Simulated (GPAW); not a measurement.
# Zr chain with one S atom in line: current against bias, fitted and tested on a withheld row

System: Zr chain with one S atom in line, 12 Zr and 1 S in the cell. Cell as run: a = 9.000, b = 9.000, c = 32.975 Å, angles 90.0, 90.0, 90.0°, 13 atoms. From the study “Settings that the conductance of a Zr chain with one S atom in line needs”.

Method: GPAW LCAO, PAW setups; Landauer transmission from Green's functions with principal layers (ASE), zero bias; GPAW LCAO, PAW setups; Landauer transmission from Green's functions with principal layers (ASE), zero bias (GPAW 26.7.0). Settings shared by all rows: DZP basis, LDA, grid spacing 0.2 Å, smearing width 0.1 eV, energies (-2, 2, 0.05) eV, broadening 0.0001 eV, 1×1×3 SCF mesh, 11 k-points along the leads, period 10.4 Å, temperature 77 K. The geometry was built from estimated bond lengths and not relaxed, so the numbers describe this model structure. The run had no spin polarisation, so a magnetic state, which chains and small molecules with open shells often have, wasn't tested. The currents use the zero-bias T(E) throughout, which holds only while the bias is small against the distance to the nearest feature.

Current through one cell, from the zero-bias transmission. not self-consistent under bias; the bias window is split evenly.

Results; the value marked ? is withheld:

```csv
bias (V),current (μA)
0.1,16.4
0.2,32.9
0.5,?
1,163.8
1.5,239.3
2,304.2
```

**Question.** Fit the rows given and predict the current at bias = 0.5 V.

**Law.** With a transmission fixed at zero bias and a window split evenly, the current is odd in the bias: the first term is the conductance and the next ones follow the change of the transmission across the window. In symbols, I = c1 V + c3 V³ + c5 V⁵, with current in μA.

**Fit.** Least squares on 5 rows gives c1 = 166.033, c3 = -2.0598 and c5 = -0.35636.

```
bias (V)  computed     fit  computed − fit
     0.1      16.4   16.60           -0.20
     0.2      32.9   33.19           -0.29
       1     163.8  163.62            0.18
     1.5     239.3  239.39           -0.09
       2     304.2  304.18            0.02
```

In this fit the linear term is a conductance of 2.14 G₀ (G₀ = 77.48 μS).

**Prediction.** At bias = 0.5 V the law predicts 82.75 μA. The computed value is 82.9 μA, 0.15 above the prediction (0.2 % of it). The row lies between fitted rows, so this is an interpolation. The miss is about equal to the rms residual of the fit, 0.18.

Measured cost: 97 s on 2 threads of Intel Xeon 6975P-C (Granite Rapids), shared host (GPAW, transmission, LDA, LCAO, Zr12S, 13 atoms, k-mesh 1×1×3, basis dzp, transverse mesh 1×1).

[Logs are printed without paths, hosts, clocks, repeated set-up lines and the standing remarks that a program may print on its own settings, such as how far it seeks lower states.]

[Hosts, paths, dates, database ids (printed as entryN), source tags and the programs' standing remarks are cut or masked in the printed files.]
